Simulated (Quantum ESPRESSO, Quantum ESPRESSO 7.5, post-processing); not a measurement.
## 1T-SnS2, 1 layer: cutoff convergence

Wanted: the cheapest sound input for 1T-SnS2, 1 layer, from a series that sets result against time.

Calculated with Quantum ESPRESSO 7.5; plane-wave DFT, PBE, PseudoDojo norm-conserving pseudopotentials.

Report form: the programs' logs are mostly left out.

## (1) Starting point

The cell holds 3 atoms: 2 S and 1 Sn. Its edges and angles: a = 3.700 Å, b = 3.700 Å, c = 18.815 Å, α = 90.0°, β = 90.0°, γ = 120.0°. It derives from SnS2. Vacuum lies along c.

## (2) Self-consistent run: ecutwfc 96 Ry, ecutrho 384 Ry

The first run is the reference of the series.

File c0.in:

```
&control
  prefix = 'c0'
  outdir = './out'
  pseudo_dir = './pseudo'
  calculation = 'scf'
  tprnfor = .true.
/
&system
  ibrav = 0
  nat = 3
  ntyp = 2
  ecutwfc = 96
  ecutrho = 384
  occupations = 'smearing'
  smearing = 'fd'
  degauss = 0.004
  assume_isolated = 'esm'
  esm_bc = 'bc1'
/
&electrons
  conv_thr = 1e-07
  mixing_beta = 0.4
  electron_maxstep = 120
  mixing_mode = 'local-TF'
/
ATOMIC_SPECIES
  S   32.0600  S.dojo-sr-pbe-0.4.1-standard.upf
  Sn  118.7100  Sn.dojo-sr-pbe-0.4.1-standard.upf
CELL_PARAMETERS angstrom
  3.70000000000000 0.00000000000000 0.00000000000000
  -1.85000000000000 3.20429399400242 0.00000000000000
  0.00000000000000 0.00000000000000 18.81516684265295
ATOMIC_POSITIONS crystal
  S   0.666666666667 0.333333333333 -0.048236799010
  Sn  0.000000000000 0.000000000000 0.000000000000
  S   0.333333333333 0.666666666667 0.048236799010
K_POINTS automatic
  6 6 1 0 0 0
```

The run is started by

```console
$ OMP_NUM_THREADS=1 mpirun -n 4 pw.x -nk 2 -in c0.in > c0.out
```

It took 52 s on 4 MPI ranks of Arm Neoverse V2, shared host; peak memory 0.57 GiB.

Numbers from this step:

```
free energy                                                    : -2742.5380 eV
Fermi energy                                                   : -5.103 eV
valence top, on the run's zero                                 : -6.003 eV
conduction bottom, on the run's zero                           : -4.287 eV
gap by band count                                              : 1.716 eV
vacuum line at the lower end of the cell, over the valence top : 6.003 eV
vacuum line at the upper end of the cell, over the valence top : 6.003 eV
```

Electrostatic potential energy of an electron; zero at the highest filled level of the SCF mesh. Table of potential energy, planar mean by z:

z (Å), potential energy, planar mean (eV) and a bar from the least value:
```
     -9.0        6.0 ##############################
     -8.5        6.0 ##############################
     -8.0        6.0 ##############################
     -7.5        6.0 ##############################
     -7.0        6.0 ##############################
     -6.5        6.0 ##############################
     -6.0        6.0 ##############################
     -5.5        6.0 ##############################
     -5.0        6.0 ##############################
     -4.5        6.0 ##############################
     -4.0        6.0 ##############################
     -3.5        6.0 ##############################
     -3.0        5.9 ##############################
     -2.5        5.7 ##############################
     -2.0        4.4 ############################
     -1.5       -0.8 ####################
     -1.0      -11.3 #####
     -0.5      -14.3 #
      0.0      -14.8 
      0.5      -14.3 #
      1.0      -11.3 #####
      1.5       -0.8 ####################
      2.0        4.4 ############################
      2.5        5.7 ##############################
      3.0        5.9 ##############################
      3.5        6.0 ##############################
      4.0        6.0 ##############################
      4.5        6.0 ##############################
      5.0        6.0 ##############################
      5.5        6.0 ##############################
      6.0        6.0 ##############################
      6.5        6.0 ##############################
      7.0        6.0 ##############################
      7.5        6.0 ##############################
      8.0        6.0 ##############################
      8.5        6.0 ##############################
      9.0        6.0 ##############################
```

The program's own clock; routines nest. Time by routine:

| routine | wall time (s) | calls |
| --- | --- | --- |
| PWSCF | 51.4 | 1 |
| electrons | 50.3 | 1 |
| c_bands | 32.74 | 22 |
| cegterg | 29.21 | 88 |
| h_psi | 25.42 | 637 |
| fftw | 23.51 | 11046 |
| vloc_psi | 22.26 | 637 |
| mix_rho | 11.71 | 22 |
| ffts | 6.65 | 2190 |
| sum_band | 4.05 | 22 |
| calbec | 1.58 | 653 |
| add_vuspsi | 1.57 | 637 |
| v_of_rho | 1.54 | 22 |
| h_psi:calbec | 1.51 | 637 |

The vacuum levels are read from the outermost 0.7 Å of the cell on either side.

The run needed 21 iterations to bring the estimated error under 1e-07 Ry; the largest force on any atom, held or free, is 6.25 eV/Å, so this geometry is far from relaxed and its levels are not those of the real material.

Inside the slab this potential holds the local part of the pseudopotentials, which can be repulsive at the nuclei; only its value in the vacuum has a meaning of its own.

## (3) SCF with pw.x: ecutwfc 80 Ry, ecutrho 320 Ry

c1.in is the input of step 2 with these lines changed:

```diff
@@ -1,3 +1,3 @@
 &control
-  prefix = 'c0'
+  prefix = 'c1'
   outdir = './out'
@@ -11,4 +11,4 @@
   ntyp = 2
-  ecutwfc = 96
-  ecutrho = 384
+  ecutwfc = 80
+  ecutrho = 320
   occupations = 'smearing'
```

The run is started by

```console
$ OMP_NUM_THREADS=1 mpirun -n 4 pw.x -nk 2 -in c1.in > c1.out
```

Wall time 40 s (4 MPI ranks); peak memory 0.47 GiB; 2.7 min of CPU time.

This step gave:

- free energy: -2742.5376 eV
- Fermi energy: -5.106 eV
- valence top, on the run's zero: -6.006 eV
- conduction bottom, on the run's zero: -4.290 eV
- vacuum line at the lower end of the cell, over the valence top: 6.006 eV
- vacuum line at the upper end of the cell, over the valence top: 6.006 eV

The program's own clock; routines nest. Time by routine:

| routine | wall time (s) | calls |
| --- | --- | --- |
| PWSCF | 39.38 | 1 |
| electrons | 38.56 | 1 |
| c_bands | 25.41 | 23 |
| cegterg | 22.99 | 92 |
| h_psi | 19.44 | 800 |
| fftw | 17.24 | 12426 |
| vloc_psi | 16.61 | 800 |
| mix_rho | 8.94 | 23 |
| ffts | 4.97 | 2300 |
| sum_band | 2.82 | 23 |
| calbec | 1.41 | 816 |
| add_vuspsi | 1.4 | 800 |
| h_psi:calbec | 1.36 | 800 |
| v_of_rho | 1.18 | 23 |

Counted from each run's own zero (the valence top), the vacuum level differs from the first run's by +3 meV.

## (4) SCF with pw.x: ecutwfc 64 Ry, ecutrho 256 Ry

c2.in is the input of step 3 with these lines changed:

```diff
@@ -1,3 +1,3 @@
 &control
-  prefix = 'c1'
+  prefix = 'c2'
   outdir = './out'
@@ -11,4 +11,4 @@
   ntyp = 2
-  ecutwfc = 80
-  ecutrho = 320
+  ecutwfc = 64
+  ecutrho = 256
   occupations = 'smearing'
```

The run is started by

```console
$ OMP_NUM_THREADS=1 mpirun -n 4 pw.x -nk 2 -in c2.in > c2.out
```

Elapsed: 41 s, on 4 MPI ranks; peak memory 0.38 GiB.

Numbers from this step:

```
free energy                                                    : -2742.5243 eV
Fermi energy                                                   : -5.101 eV
valence top, on the run's zero                                 : -6.001 eV
conduction bottom, on the run's zero                           : -4.285 eV
vacuum line at the lower end of the cell, over the valence top : 6.001 eV
vacuum line at the upper end of the cell, over the valence top : 6.001 eV
```

The program's own clock; routines nest. Time by routine:

| routine | wall time (s) | calls |
| --- | --- | --- |
| PWSCF | 40.65 | 1 |
| electrons | 40.03 | 1 |
| c_bands | 25.19 | 36 |
| cegterg | 23 | 144 |
| h_psi | 19.59 | 1003 |
| fftw | 17.91 | 17792 |
| vloc_psi | 16.89 | 1003 |
| mix_rho | 10.12 | 36 |
| ffts | 5.58 | 3848 |
| sum_band | 3.18 | 36 |
| calbec | 1.34 | 1019 |
| add_vuspsi | 1.33 | 1003 |
| h_psi:calbec | 1.3 | 1003 |
| v_of_rho | 1.28 | 36 |

Counted from each run's own zero (the valence top), the vacuum level differs from the first run's by -3 meV.

## (5) Self-consistent run: ecutwfc 54 Ry, ecutrho 216 Ry

c3.in is the input of step 4 with these lines changed:

```diff
@@ -1,3 +1,3 @@
 &control
-  prefix = 'c2'
+  prefix = 'c3'
   outdir = './out'
@@ -11,4 +11,4 @@
   ntyp = 2
-  ecutwfc = 64
-  ecutrho = 256
+  ecutwfc = 54
+  ecutrho = 216
   occupations = 'smearing'
```

The run is started by

```console
$ OMP_NUM_THREADS=1 mpirun -n 4 pw.x -nk 2 -in c3.in > c3.out
```

Run time: 20 s. Hardware: 4 MPI ranks; peak memory 0.33 GiB.

Read from the output:

| Item | Value |
| --- | --- |
| free energy | -2742.1441 eV |
| Fermi energy | -5.104 eV |
| valence top, on the run's zero | -6.003 eV |
| conduction bottom, on the run's zero | -4.290 eV |
| gap by band count | 1.713 eV |
| vacuum line at the lower end of the cell, over the valence top | 6.003 eV |
| vacuum line at the upper end of the cell, over the valence top | 6.003 eV |

The program's own clock; routines nest. Time by routine:

| routine | wall time (s) | calls |
| --- | --- | --- |
| PWSCF | 19.66 | 1 |
| electrons | 19.11 | 1 |
| c_bands | 13.4 | 18 |
| cegterg | 12.2 | 72 |
| h_psi | 10.49 | 710 |
| fftw | 9.53 | 9932 |
| vloc_psi | 9.16 | 710 |
| mix_rho | 3.51 | 18 |
| ffts | 2.01 | 1526 |
| sum_band | 1.49 | 18 |
| calbec | 0.67 | 726 |
| add_vuspsi | 0.66 | 710 |
| h_psi:calbec | 0.64 | 710 |
| v_of_rho | 0.6 | 18 |

Counted from each run's own zero (the valence top), the vacuum level differs from the first run's by -1 meV.

## (6) Ground state: ecutwfc 45 Ry, ecutrho 180 Ry

c4.in is the input of step 5 with these lines changed:

```diff
@@ -1,3 +1,3 @@
 &control
-  prefix = 'c3'
+  prefix = 'c4'
   outdir = './out'
@@ -11,4 +11,4 @@
   ntyp = 2
-  ecutwfc = 54
-  ecutrho = 216
+  ecutwfc = 45
+  ecutrho = 180
   occupations = 'smearing'
```

The run is started by

```console
$ OMP_NUM_THREADS=1 mpirun -n 4 pw.x -nk 2 -in c4.in > c4.out
```

The job ended after 18 s (4 MPI ranks; peak memory 0.29 GiB).

Read from the output:

* free energy: -2739.0769 eV
* Fermi energy: -5.123 eV
* valence top, on the run's zero: -6.011 eV
* conduction bottom, on the run's zero: -4.320 eV
* gap by band count: 1.691 eV
* vacuum line at the lower end of the cell, over the valence top: 6.011 eV
* vacuum line at the upper end of the cell, over the valence top: 6.011 eV

The program's own clock; routines nest. Time by routine:

| routine | wall time (s) | calls |
| --- | --- | --- |
| PWSCF | 17.01 | 1 |
| electrons | 16.61 | 1 |
| c_bands | 11 | 26 |
| cegterg | 9.94 | 104 |
| h_psi | 8.33 | 771 |
| fftw | 7.45 | 13074 |
| vloc_psi | 7.09 | 771 |
| mix_rho | 3.73 | 26 |
| ffts | 1.96 | 2490 |
| sum_band | 1.26 | 26 |
| calbec | 0.62 | 787 |
| h_psi:calbec | 0.6 | 771 |
| add_vuspsi | 0.6 | 771 |
| v_of_rho | 0.53 | 26 |

Counted from each run's own zero (the valence top), the vacuum level differs from the first run's by +8 meV.

## (7) SCF with pw.x: ecutwfc 35 Ry, ecutrho 140 Ry

c5.in is the input of step 6 with these lines changed:

```diff
@@ -1,3 +1,3 @@
 &control
-  prefix = 'c4'
+  prefix = 'c5'
   outdir = './out'
@@ -11,4 +11,4 @@
   ntyp = 2
-  ecutwfc = 45
-  ecutrho = 180
+  ecutwfc = 35
+  ecutrho = 140
   occupations = 'smearing'
```

The run is started by

```console
$ OMP_NUM_THREADS=1 mpirun -n 4 pw.x -nk 2 -in c5.in > c5.out
```

It took 10 s on 4 MPI ranks; peak memory 0.24 GiB; 40 s of CPU time.

This step gave:

| Item | Value |
| --- | --- |
| free energy | -2720.2537 eV |
| Fermi energy | -5.219 eV |
| valence top, on the run's zero | -6.045 eV |
| conduction bottom, on the run's zero | -4.475 eV |
| gap by band count | 1.571 eV |
| vacuum line at the lower end of the cell, over the valence top | 6.045 eV |
| vacuum line at the upper end of the cell, over the valence top | 6.045 eV |

The program's own clock; routines nest. Time by routine:

| routine | wall time (s) | calls |
| --- | --- | --- |
| PWSCF | 9.59 | 1 |
| electrons | 9.27 | 1 |
| c_bands | 6.2 | 18 |
| cegterg | 5.55 | 72 |
| h_psi | 4.74 | 563 |
| fftw | 4.38 | 9220 |
| vloc_psi | 4.13 | 563 |
| mix_rho | 2.02 | 18 |
| ffts | 1.15 | 1777 |
| sum_band | 0.71 | 18 |
| calbec | 0.31 | 579 |
| v_of_rho | 0.3 | 19 |
| h_psi:calbec | 0.3 | 563 |
| add_vuspsi | 0.3 | 563 |

Counted from each run's own zero (the valence top), the vacuum level differs from the first run's by +42 meV.

## (8) SCF with pw.x: ecutwfc 29 Ry, ecutrho 116 Ry

c6.in is the input of step 7 with these lines changed:

```diff
@@ -1,3 +1,3 @@
 &control
-  prefix = 'c5'
+  prefix = 'c6'
   outdir = './out'
@@ -11,4 +11,4 @@
   ntyp = 2
-  ecutwfc = 35
-  ecutrho = 140
+  ecutwfc = 29
+  ecutrho = 116
   occupations = 'smearing'
```

The run is started by

```console
$ OMP_NUM_THREADS=1 mpirun -n 4 pw.x -nk 2 -in c6.in > c6.out
```

Run time: 9.1 s. Hardware: 4 MPI ranks; peak memory 0.22 GiB.

Numbers from this step:

| Property | Result |
| --- | --- |
| free energy | -2687.4174 eV |
| Fermi energy | -5.388 eV |
| valence top, on the run's zero | -6.100 eV |
| conduction bottom, on the run's zero | -4.756 eV |
| gap by band count | 1.344 eV |
| vacuum line at the lower end of the cell, over the valence top | 6.100 eV |
| vacuum line at the upper end of the cell, over the valence top | 6.100 eV |

The program's own clock; routines nest. Time by routine:

| routine | wall time (s) | calls |
| --- | --- | --- |
| PWSCF | 8.53 | 1 |
| electrons | 8.24 | 1 |
| c_bands | 5.4 | 26 |
| cegterg | 4.95 | 104 |
| h_psi | 4.06 | 683 |
| fftw | 3.59 | 13130 |
| vloc_psi | 3.43 | 683 |
| mix_rho | 1.88 | 26 |
| ffts | 0.97 | 2435 |
| sum_band | 0.63 | 26 |
| calbec | 0.32 | 699 |
| h_psi:calbec | 0.31 | 683 |
| add_vuspsi | 0.3 | 683 |
| v_of_rho | 0.29 | 27 |

Counted from each run's own zero (the valence top), the vacuum level differs from the first run's by +97 meV.

## (9) The series side by side

All levels:

| level | vacuum level over the valence top (eV) | its change from the first (meV) | energy from the first (meV an atom) | SCF iterations | wall time (s) | peak memory (GiB) | CPU time (s) |
| --- | --- | --- | --- | --- | --- | --- | --- |
| ecutwfc 96 Ry, ecutrho 384 Ry | 6.003 | 0 | 0 | 21 | 51.96 | 0.57 | 207.4 |
| ecutwfc 80 Ry, ecutrho 320 Ry | 6.006 | 3.066 | 0.1204 | 22 | 39.93 | 0.47 | 159.4 |
| ecutwfc 64 Ry, ecutrho 256 Ry | 6.001 | -2.646 | 4.573 | 35 | 41.2 | 0.38 | 164.4 |
| ecutwfc 54 Ry, ecutrho 216 Ry | 6.003 | -0.505 | 131.3 | 17 | 20.2 | 0.33 | 80.47 |
| ecutwfc 45 Ry, ecutrho 180 Ry | 6.011 | 7.808 | 1154 | 25 | 17.56 | 0.29 | 69.88 |
| ecutwfc 35 Ry, ecutrho 140 Ry | 6.045 | 41.83 | 7428 | 18 | 10.13 | 0.24 | 40.2 |
| ecutwfc 29 Ry, ecutrho 116 Ry | 6.1 | 96.8 | 18374 | 26 | 9.08 | 0.22 | 35.96 |

## (10) What came out

```yaml
vacuum_level_over_the_valence_top_ecutwfc_96_ry_ecutrho_384_ry: 6.003 eV
cheapest_step_of_the_main_series_that_with_all_steps_before_it_keeps_the_vacuum_level_within_20_mev_of_the_first: ecutwfc 45 Ry, ecutrho 180 Ry: +8 meV, 70 s of CPU time against 3.5 min
setting_with_the_largest_shift_of_the_level: ecutwfc 29 Ry, ecutrho 116 Ry: +97 meV
```

What this shows: The cheapest step of the main series that, with all steps before it, keeps the vacuum level within 20 meV of the first is ecutwfc 45 Ry, ecutrho 180 Ry: +8 meV, 70 s of CPU time against 3.5 min. Over the series the energy moves by up to 18374 meV an atom and the vacuum level by up to 97 meV. The times come from a shared host and are rough. Peak memory is sampled during the run and can miss the peak. The geometry is as built, not relaxed.

[Logs are printed without paths, hosts, clocks, repeated set-up lines and the standing remarks that a program may print on its own settings, such as how far it seeks lower states.]

[Hosts, paths, dates, database ids (printed as entryN), source tags and the programs' standing remarks are cut or masked in the printed files.]

[Maps of the electrostatic potential energy from the unnamed code leave out the sawtooth potential of an applied field or a dipole correction, so their vacuum need not be flat; planar profiles and work functions include it.]
